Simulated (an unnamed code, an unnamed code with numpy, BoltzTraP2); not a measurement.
Computed results, one entry a study.

```
! title: What limits the mobility in MgPbSe2 (invented, alpha-NaFeO2 type)
! method: DFT LDA, scalar-relativistic, plane waves, PAW
! program: the unnamed code and the unnamed code with numpy post-processing
! settings of one run: cutoff 420 eV, 12×12×12 k-mesh, fixed occupations
! cost: 3 runs, 24 min in all on 2 threads of Intel Xeon Platinum 8488C (Sapphire Rapids), shared host (the runs of this entry)
! notes: The structure was built from a prototype and need not be the compound’s stable phase. In doubt: the program warns that the response may not be converged on this k-mesh (unnamed code), which bears on dielectric and field responses. The continuum model cannot tell whether a carrier traps itself on a few atoms, as holes do in many halides and oxides. Two models stand side by side: the polaron model dresses the carrier and counts polar modes alone, while the relaxation-time model keeps the bare mass and adds acoustic and impurity scattering, so their mobilities need not agree. Hellwarth’s formula also reads low where kT is well under the phonon energy, by about 3kT/2ħω. [rest of the remark cut]
! electron polaron: α = 0.868, binding 24.1 meV, Hellwarth mobility (polar modes) 159 cm²/Vs at 300 K
! hole polaron: α = 0.748, binding 20.8 meV, Hellwarth mobility (polar modes) 188 cm²/Vs at 300 K
! electron mobility, model, 300 K, 1e17 cm⁻³: 198 cm²/Vs
! hole mobility, model, 300 K, 1e17 cm⁻³: 234 cm²/Vs
! electron hydrogenic level: 1.92 meV, effective-mass donor or acceptor, conductivity mass and static constant
! electron bohr radius: 92.6 Å
! hole hydrogenic level: 1.93 meV, effective-mass donor or acceptor, conductivity mass and static constant
! hole bohr radius: 92.2 Å
! Fröhlich estimate of the gap shift: -44.3 meV, zero-point, weak-coupling estimate
! Wannier exciton binding: 12, 0.961 meV, with eps_inf and with eps_static
CELL_PARAMETERS angstrom
2.01659 1.16428 6.70686
-2.01659 1.16428 6.70686
0.00000 -2.32856 6.70686
ATOMIC_POSITIONS crystal
Mg 0.00000 0.00000 0.00000
Pb 0.50000 0.50000 0.50000
Se 0.26144 0.26144 0.26144
Se 0.73856 0.73856 0.73856
```

[Launcher and loader lines and one remark on files are left out of these logs.]

[Logs are printed without paths, hosts, clocks, repeated set-up lines and the standing remarks that a program may print on its own settings, such as how far it seeks lower states.]

[Hosts, paths, dates, database ids (printed as entryN), source tags and the programs' standing remarks are cut or masked in the printed files.]
